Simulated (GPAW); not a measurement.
# STM contrast on Mg/Co(0001)

Wanted: filled- and empty-state images of Mg/Co(0001), with its work function.

Method: GPAW, PAW setups; slab in vacuum, relaxation, in the first sound run; inputs show where later runs differ, in GPAW 26.7.0.

**1. The structure**

The cell holds 5 atoms: 4 Co and 1 Mg. Cell: a = 2.510 Å, b = 2.510 Å, c = 22.507 Å, α = 90.0°, β = 90.0°, γ = 60.0°. Vacuum lies along c.

**2. Relaxing the atoms**

The atoms are relaxed first, since the surface dipole, and with it the work function, follows the positions of the outer layers. The lowest 2 atoms are held at bulk positions and keep their forces.

File run.py:

```python
import json
import numpy as np
from ase import Atoms
from ase.constraints import FixAtoms
from ase.optimize import BFGS
from gpaw import GPAW, PW

slab = Atoms(
    ['Co', 'Co', 'Co', 'Co', 'Mg'],
    positions=[
        [2.51000, 1.44915, 7.00000],
        [0.00000, 0.00000, 9.03561],
        [2.51000, 1.44915, 11.07122],
        [0.00000, 0.00000, 13.10683],
        [1.25500, 0.72457, 15.50674]],
    cell=[[2.51, 0.0, 0.0], [1.255, 2.17372, 0.0], [0.0, 0.0, 22.50674]],
    pbc=[True, True, False],
    magmoms=[1.7, 1.7, 1.7, 1.7, 0.0])

slab.calc = GPAW(mode=PW(400), xc='PBE', kpts={'size': (14, 14, 1), 'gamma': True},
                 occupations={'name': 'fermi-dirac', 'width': 0.1}, nbands='200%',
                 convergence={'density': 1e-05}, maxiter=200,
                 poissonsolver={'dipolelayer': 'xy'},
                 symmetry={'tolerance': 1e-3, 'extra_ids': [1, 1, 0, 0, 0]}, txt='slab.txt')
result = {}
slab.set_constraint(FixAtoms([0, 1]))
path = []
opt = BFGS(slab, maxstep=0.2)
opt.attach(lambda: path.append((slab.get_potential_energy(), slab.positions.tolist(), slab.get_forces().tolist())))
result['relaxed'] = bool(opt.run(fmax=0.03, steps=40))
result['path'] = path
energy = slab.get_potential_energy()
fermi = slab.calc.get_fermi_level()
v = slab.calc.get_electrostatic_potential().mean((0, 1)) - fermi
n = slab.calc.get_pseudo_density().mean((0, 1))
L = slab.cell[2, 2]
z = np.arange(len(v)) * L / len(v)
low, high = slab.positions[:, 2].min(), slab.positions[:, 2].max()
below, above = np.interp([low - 4.8, high + 4.8], z, v)
slopes = [np.interp(x, z, np.gradient(v, z)) for x in (low - 4.8, high + 4.8)]
eps = np.array([[slab.calc.get_eigenvalues(k, s) for k in range(len(slab.calc.get_ibz_k_points()))]
                for s in range(slab.calc.get_number_of_spins())]) - fermi
top, bottom = eps[eps < 0].max(), eps[eps > 0].min()
dipole = slab.get_dipole_moment()[2]
print(f'energy {energy:.4f} eV, Fermi level {fermi:.4f} eV, dipole {dipole:.5f} e A')
print(f'potential 4.8 A off the faces, from the Fermi level: lower {below:.4f} eV, upper {above:.4f} eV')
print(f'slope of the potential there: lower {slopes[0]:.5f}, upper {slopes[1]:.5f} eV/A')
print(f'nearest levels on the mesh: {top:.4f} and {bottom:.4f} eV')
print('magnetic moment', round(slab.get_magnetic_moment(), 3))
result.update(energy=energy, fermi=fermi, dipole=dipole, below=below, above=above, slopes=slopes, edges=[top, bottom],
              z=z.tolist(), v=v.tolist(), n=n.tolist(), positions=slab.positions.tolist(),
              forces=slab.get_forces(apply_constraint=False).tolist(), moments=slab.get_magnetic_moments().tolist())
json.dump(result, open('result.json', 'w'))
```

On the command line:

```sh
> OMP_NUM_THREADS=1 OPENBLAS_NUM_THREADS=1 python run.py
```

The log of the run:

```text
Step          Energy          fmax
BFGS:    0      -31.434814        0.322108
BFGS:    1      -31.436998        0.279487
BFGS:    2      -31.446202        0.165011
BFGS:    3      -31.446908        0.158070
BFGS:    4      -31.450512        0.084745
BFGS:    5      -31.450906        0.101228
BFGS:    6      -31.451233        0.095179
BFGS:    7      -31.451724        0.082158
BFGS:    8      -31.452817        0.114077
BFGS:    9      -31.454055        0.102456
BFGS:   10      -31.454840        0.041087
BFGS:   11      -31.454966        0.006632
energy -31.3761 eV, Fermi level 2.2272 eV, dipole 0.02496 e A
potential 4.8 A off the faces, from the Fermi level: lower 4.9927 eV, upper 4.1696 eV
slope of the potential there: lower -0.00102, upper 0.00150 eV/A
nearest levels on the mesh: -0.0052 and 0.0053 eV
magnetic moment 6.432
```

The job ended after 44 min (1 thread of Arm Neoverse V1, shared host; peak memory 0.27 GiB).

The steps of the relaxation:

| step | energy less that of the first step (eV) | largest force (eV/Å) |
| --- | --- | --- |
| 1 | 0.0000 | 0.3221 |
| 2 | -0.0026 | 0.2795 |
| 3 | -0.0146 | 0.1650 |
| 4 | -0.0152 | 0.1581 |
| 5 | -0.0179 | 0.0847 |
| 6 | -0.0184 | 0.1012 |
| 7 | -0.0189 | 0.0952 |
| 8 | -0.0195 | 0.0822 |
| 9 | -0.0206 | 0.1141 |
| 10 | -0.0216 | 0.1025 |
| 11 | -0.0219 | 0.0411 |
| 12 | -0.0219 | 0.0066 |

The atoms that moved most (Å):

| atom | dx | dy | dz | length |
| --- | --- | --- | --- | --- |
| Mg5 | 0.000 | 0.000 | -0.142 | 0.142 |
| Co4 | 0.000 | 0.000 | -0.049 | 0.049 |
| Co3 | 0.000 | 0.000 | 0.010 | 0.010 |

Final coordinates:

```xyz
5
Lattice="2.5100 0.0000 0.0000 1.2550 2.1737 0.0000 0.0000 0.0000 22.5067" Properties=species:S:1:pos:R:3
Co    2.5100    1.4491    7.0000
Co    0.0000    0.0000    9.0356
Co    2.5100    1.4491   11.0810
Co    0.0000    0.0000   13.0576
Mg    1.2550    0.7246   15.3646
```

Numbers from this step:

- dipole along the normal: 0.02496 e·Å
- levels nearest the Fermi level on the mesh: -0.005172, 0.005268 eV from the Fermi level
- upper work function: 4.170 eV
- lower work function: 4.993 eV
- site moments: 1.793, 1.741, 1.679, 1.518, -0.01385 μB
- sum of the site moments: 6.717 μB

The electrostatic potential energy of an electron (without an applied field's), less the Fermi level, planar mean oscillates, so the rows of the table below give means over windows of 2.04 Å about each position, cut where the curve ends. Its maxima inside the range that stand out by 2 % of the span (Å: eV): 8.0: -0.708, 10.1: -0.643, 12.1: -1.20, 14.1: 0.0615. Its minima: 7.0: -23.6, 9.0: -23.8, 11.0: -23.7, 13.1: -23.7, 15.3: -17.3.

The electrostatic potential energy of an electron (without an applied field's), less the Fermi level, planar mean by z; means over each step:

z (Å), electrostatic potential energy of an electron (without an applied field's), less the Fermi level, planar mean (eV) and a bar from the least value:
```
     1.02        5.0 ##############################
     3.06        5.0 ##############################
     5.10        4.0 ############################
     7.14      -10.2 
     9.18      -10.4 
    11.22      -10.5 
    13.26      -10.2 #
    15.30       -8.7 ###
    17.34        3.0 ##########################
    19.38        4.2 ############################
    21.42        4.2 ############################
```

Pseudo valence density, planar mean against z:

z (Å), pseudo valence density, planar mean (e/Å³) and a bar from the least value:
```
     0.00       0.00 
     0.64       0.00 
     1.29       0.00 
     1.71       0.00 
     2.36       0.00 
     3.00       0.00 
     3.64       0.00 
     4.29       0.00 
     4.72       0.01 
     5.36       0.03 
     6.00       0.14 ##
     6.64       0.91 ###############
     7.29       1.11 ###################
     7.93       0.31 #####
     8.36       0.42 #######
     9.00       1.79 ##############################
     9.65       0.48 ########
    10.29       0.35 ######
    10.93       1.56 ##########################
    11.36       1.14 ###################
    12.00       0.33 #####
    12.65       0.78 #############
    13.29       1.30 ######################
    13.93       0.27 #####
    14.36       0.18 ###
    15.00       0.92 ###############
    15.65       1.33 ######################
    16.29       0.11 ##
    16.93       0.04 #
    17.58       0.01 
    18.01       0.00 
    18.65       0.00 
    19.29       0.00 
    19.93       0.00 
    20.58       0.00 
    21.01       0.00 
    21.65       0.00 
    22.29       0.00
```

Site moment by atom:

| atom | site moment (μB) |
| --- | --- |
| Co1 | 1.79 |
| Co2 | 1.74 |
| Co3 | 1.68 |
| Co4 | 1.52 |
| Mg5 | -0.01 |

The relaxation lowered the energy of the cell by 0.0219 eV (energies extrapolated to zero smearing; the optimiser's log prints free energies). The largest force left on a free atom is 0.0066 eV/Å.

**3. The slab's potential**

The work function is the vacuum plateau of the electrostatic potential less the Fermi level; a dipole layer lets the two faces have plateaus of their own.

This step: GPAW, PAW setups; slab in vacuum (GPAW 26.7.0).

run.py, as its differences from that of step 2:

```diff
@@ -3,4 +3,3 @@
 from ase import Atoms
-from ase.constraints import FixAtoms
-from ase.optimize import BFGS
+from ase.dft.stm import STM
 from gpaw import GPAW, PW
@@ -12,5 +11,5 @@
         [0.00000, 0.00000, 9.03561],
-        [2.51000, 1.44915, 11.07122],
-        [0.00000, 0.00000, 13.10683],
-        [1.25500, 0.72457, 15.50674]],
+        [2.51000, 1.44915, 11.08104],
+        [-0.00000, 0.00000, 13.05757],
+        [1.25500, 0.72457, 15.36462]],
     cell=[[2.51, 0.0, 0.0], [1.255, 2.17372, 0.0], [0.0, 0.0, 22.50674]],
@@ -23,10 +22,4 @@
                  poissonsolver={'dipolelayer': 'xy'},
-                 symmetry={'tolerance': 1e-3, 'extra_ids': [1, 1, 0, 0, 0]}, txt='slab.txt')
+                 symmetry={'tolerance': 1e-3}, txt='slab.txt')
 result = {}
-slab.set_constraint(FixAtoms([0, 1]))
-path = []
-opt = BFGS(slab, maxstep=0.2)
-opt.attach(lambda: path.append((slab.get_potential_energy(), slab.positions.tolist(), slab.get_forces().tolist())))
-result['relaxed'] = bool(opt.run(fmax=0.03, steps=40))
-result['path'] = path
 energy = slab.get_potential_energy()
@@ -52,2 +45,16 @@
               forces=slab.get_forces(apply_constraint=False).tolist(), moments=slab.get_magnetic_moments().tolist())
+
+# Images need the states of the whole zone, up to time reversal
+slab.calc = slab.calc.fixed_density(symmetry={'point_group': False}, txt='states.txt', nbands='260%',
+                                    convergence={'bands': 'CBM+0.8'})
+stm = STM(slab)
+result['stm'] = []
+for bias in [-0.5, 0.5]:
+    height = high + 3.5
+    current = stm.get_averaged_current(bias, height)
+    x, y, h = stm.scan(bias, current)
+    i, f = divmod(height / L * stm.ldos.shape[2], 1)
+    I = abs((1 - f) * stm.ldos[:, :, int(i)] + f * stm.ldos[:, :, int(i) + 1])
+    print(f'bias {bias} V: mean current at 3.5 A {current:.4e}, corrugation {np.ptp(h):.4f} A')
+    result['stm'].append(dict(bias=bias, current=current, h=(h - high).tolist(), I=I.tolist()))
 json.dump(result, open('result.json', 'w'))
```

The log of the run:

```text
energy -31.3761 eV, Fermi level 2.2272 eV, dipole 0.02496 e A
potential 4.8 A off the faces, from the Fermi level: lower 4.9927 eV, upper 4.1696 eV
slope of the potential there: lower -0.00102, upper 0.00151 eV/A
nearest levels on the mesh: -0.0052 and 0.0053 eV
magnetic moment 6.432
bias -0.5 V: mean current at 3.5 A 7.7005e-05, corrugation 0.0127 A
bias 0.5 V: mean current at 3.5 A 1.1711e-04, corrugation 0.0143 A
```

Wall time 13 min (1 thread); peak memory 0.85 GiB.

Numbers from this step:

```yaml
levels_nearest_the_fermi_level_on_the_mesh: -0.005169, 0.005273 eV from the Fermi level
corrugation_minus_0p5: 0.01265 Å
corrugation_0p5: 0.01432 Å
```

Table of electrostatic potential energy of an electron (without an applied field's), less the Fermi level, planar mean by z:

| z (Å) | electrostatic potential energy of an electron (without an applied field's), less the Fermi level, planar mean (eV) |
| --- | --- |
| 0.0 | 4.58 |
| 0.5 | 4.99 |
| 1.0 | 4.99 |
| 1.5 | 4.99 |
| 2.0 | 4.99 |
| 2.5 | 4.99 |
| 3.0 | 4.99 |
| 3.5 | 4.99 |
| 4.0 | 4.97 |
| 4.5 | 4.90 |
| 5.0 | 4.68 |
| 5.5 | 3.89 |
| 6.0 | 1.15 |
| 6.5 | -8.83 |
| 7.0 | -23.5 |
| 7.5 | -8.80 |
| 8.0 | -0.772 |
| 8.5 | -7.83 |
| 9.0 | -23.7 |
| 9.5 | -10.2 |
| 10.0 | -0.793 |
| 10.5 | -6.37 |
| 11.0 | -23.0 |
| 11.5 | -11.9 |
| 12.0 | -1.32 |
| 12.5 | -7.11 |
| 13.0 | -23.2 |
| 13.5 | -10.8 |
| 14.0 | -0.490 |
| 14.5 | -1.97 |
| 15.0 | -11.5 |
| 15.5 | -16.3 |
| 16.0 | -5.85 |
| 16.5 | 0.472 |
| 17.0 | 2.95 |
| 17.5 | 3.80 |
| 18.0 | 4.06 |
| 18.5 | 4.14 |
| 19.0 | 4.16 |
| 19.5 | 4.17 |
| 20.0 | 4.17 |
| 20.5 | 4.17 |
| 21.0 | 4.17 |
| 21.5 | 4.17 |
| 22.0 | 4.17 |

The pseudo valence density, planar mean oscillates, so the rows of the table below give means over windows of 2.04 Å about each position, cut where the curve ends. Its maxima inside the range that stand out by 2 % of the span (Å: e/Å³): 7.1: 1.74, 9.0: 1.79, 11.1: 1.76, 13.1: 1.80, 15.4: 2.44. Its minima: 7.9: 0.309, 10.1: 0.295, 12.0: 0.328, 14.4: 0.181.

Pseudo valence density, planar mean against z; means over each step:

z (Å), pseudo valence density, planar mean (e/Å³) and a bar:
```
     3.06       0.00 
     5.10       0.04 #
     7.14       0.79 ############################
     9.18       0.81 ############################
    11.22       0.82 #############################
    13.26       0.79 ############################
    15.30       0.86 ##############################
    17.34       0.03 #
    19.38       0.00 
    21.42       0.00
```

Tip height over the top atom over a1 and a2. Sample bias -0.5 V, constant current at the mean current 3.5 Å over the top atom.

Ten even steps from '_' (3.495 Å) to '@' (3.507 Å):
```
====++%%##--....--##%%++
++++++%%@@%%++==++%%@@%%
++****++##%%##****##%%##
::==**==::--++******++--
__..====..__..==****==..
____..--..____..++##++..
____........____--%%%%--
::..............::##@@##
++====--....--====++%%%%
++****==......==****++++
==++**==..____..==**++==
====++++::______::++++==
```
Columns: a1 from 0 to 0.917; rows upwards: a2 from 0 to 0.917.

Local density of states summed over the bias window over a1 and a2. Sample bias -0.5 V, constant height 3.5 Å over the top atom.

Values in units of 1e-5 arbitrary, 12 rows by 12 columns:
```
7.7 7.7 7.7 7.8 7.8 7.7 7.6 7.6 7.7 7.8 7.8 7.7
7.7 7.7 7.7 7.8 7.8 7.8 7.7 7.7 7.7 7.8 7.8 7.8
7.7 7.7 7.7 7.7 7.8 7.8 7.8 7.7 7.7 7.8 7.8 7.8
7.7 7.7 7.7 7.7 7.7 7.7 7.7 7.7 7.7 7.7 7.7 7.7
7.6 7.6 7.7 7.7 7.6 7.6 7.6 7.7 7.7 7.7 7.7 7.6
7.6 7.6 7.7 7.7 7.7 7.6 7.6 7.6 7.7 7.8 7.7 7.6
7.6 7.6 7.6 7.7 7.7 7.6 7.6 7.6 7.7 7.8 7.8 7.7
7.7 7.6 7.7 7.7 7.6 7.7 7.7 7.6 7.7 7.8 7.8 7.8
7.7 7.7 7.7 7.7 7.7 7.7 7.7 7.7 7.7 7.7 7.8 7.8
7.7 7.7 7.7 7.7 7.7 7.6 7.7 7.7 7.7 7.7 7.7 7.7
7.7 7.7 7.7 7.7 7.6 7.6 7.6 7.6 7.7 7.7 7.7 7.7
7.7 7.7 7.7 7.7 7.7 7.6 7.6 7.6 7.7 7.7 7.7 7.7
```
Columns: a1 from 0 to 0.917; rows upwards: a2 from 0 to 0.917.

Tip height over the top atom over a1 and a2. Sample bias 0.5 V, constant current at the mean current 3.5 Å over the top atom.

Ten even steps from '0' (3.496 Å) to '9' (3.511 Å):
```
333552002553
222574222475
322354466445
222222269622
001100026620
000100002420
001221002442
200232002575
321122112355
222101012223
322200002223
332320002323
```
Columns: a1 from 0 to 0.917; rows upwards: a2 from 0 to 0.917.

Local density of states summed over the bias window over a1 and a2. Sample bias 0.5 V, constant height 3.5 Å over the top atom.

Ten even steps from '0' (1.16 × 1e-4 arbitrary) to '9' (1.19 × 1e-4 arbitrary):
```
334652002564
323674333476
322354477445
222222379732
001100037730
001110003430
001331002442
201343102575
321133112366
322111112234
322200002223
433320002333
```
Columns: a1 from 0 to 0.917; rows upwards: a2 from 0 to 0.917.

Force by atom:

| atom | x (eV/Å) | y (eV/Å) | z (eV/Å) | size |
| --- | --- | --- | --- | --- |
| Co1 | 0.000 | 0.000 | 0.428 | 0.428 |
| Co2 | 0.000 | 0.000 | -0.430 | 0.430 |
| Co3 | 0.000 | 0.000 | -0.006 | 0.006 |
| Co4 | 0.000 | 0.000 | 0.004 | 0.004 |
| Mg5 | 0.000 | 0.000 | 0.004 | 0.004 |

The potential is flat to 0.002 eV/Å where it is read, so the vacuum is wide enough.

**4. A changed run**

One more run, with changed settings.

run.py, as its differences from that of step 3:

```diff
@@ -3,4 +3,4 @@
 from ase import Atoms
-from ase.dft.stm import STM
 from gpaw import GPAW, PW
+from gpaw.external import ConstantElectricField
 
@@ -20,4 +20,5 @@
                  occupations={'name': 'fermi-dirac', 'width': 0.1}, nbands='200%',
-                 convergence={'density': 1e-05}, maxiter=200,
+                 convergence={'density': 1e-05}, maxiter=50,
                  poissonsolver={'dipolelayer': 'xy'},
+                 external=ConstantElectricField(3.0, [0, 0, 1]),
                  symmetry={'tolerance': 1e-3}, txt='slab.txt')
@@ -45,16 +46,2 @@
               forces=slab.get_forces(apply_constraint=False).tolist(), moments=slab.get_magnetic_moments().tolist())
-
-# Images need the states of the whole zone, up to time reversal
-slab.calc = slab.calc.fixed_density(symmetry={'point_group': False}, txt='states.txt', nbands='260%',
-                                    convergence={'bands': 'CBM+0.8'})
-stm = STM(slab)
-result['stm'] = []
-for bias in [-0.5, 0.5]:
-    height = high + 3.5
-    current = stm.get_averaged_current(bias, height)
-    x, y, h = stm.scan(bias, current)
-    i, f = divmod(height / L * stm.ldos.shape[2], 1)
-    I = abs((1 - f) * stm.ldos[:, :, int(i)] + f * stm.ldos[:, :, int(i) + 1])
-    print(f'bias {bias} V: mean current at 3.5 A {current:.4e}, corrugation {np.ptp(h):.4f} A')
-    result['stm'].append(dict(bias=bias, current=current, h=(h - high).tolist(), I=I.tolist()))
 json.dump(result, open('result.json', 'w'))
```

The log of the run:

```text
gpaw.KohnShamConvergenceError: Did not converge!  See text output for help.
```

Elapsed: 24 min, on 1 thread; peak memory 0.61 GiB.

No converged result was reached; the numbers in the log don't describe the system.

The fault put into the input: a field far too strong, under a cap of 50 iterations, which ended the run (field = 3.0).

**5. What came out**

```json
{"work function, upper and lower face": "4.170 and 4.993 eV", "dipole along the normal": "0.0250 e Å", "corrugation at -0.5 V": "0.0127 Å", "corrugation at 0.5 V": "0.0143 Å as printed, 0.0069 Å or less without short-wave noise"}
```

In words: At 0.5 V GPAW's map carries short-wave noise, which can't be real at this height: without waves under 1.5 Å it spans 0.0069 Å against 0.014 Å printed. The reading below uses the filtered value, which may still be too high. In GPAW's constant-current maps the tip height varies by under 0.05 Å at every bias shown (0.013 Å at most), which is near the numerical ripple of the maps: an s-wave tip would see an almost flat surface. Negative sample bias images filled states, positive bias empty ones. The two faces differ by 0.82 eV, the step that the slab's dipole makes (e p/(ε0 A) gives 0.83 eV), so the dipole layer is needed. The images are of Tersoff-Hamann type: an s-wave tip, no tip-sample forces, heights closer than in a microscope. The cell of 5.46 Å² holds one Mg, started on one chosen site; other sites and coverages weren't tried. One magnetic start was tried; another order may lie lower. The in-plane lattice was kept as typed, which isn't the functional's own and leaves some strain; spin-orbit coupling and temperature are left out.

[Logs are printed without paths, hosts, clocks, repeated set-up lines and the standing remarks that a program may print on its own settings, such as how far it seeks lower states.]

[Hosts, paths, dates, database ids (printed as entryN), source tags and the programs' standing remarks are cut or masked in the printed files.]
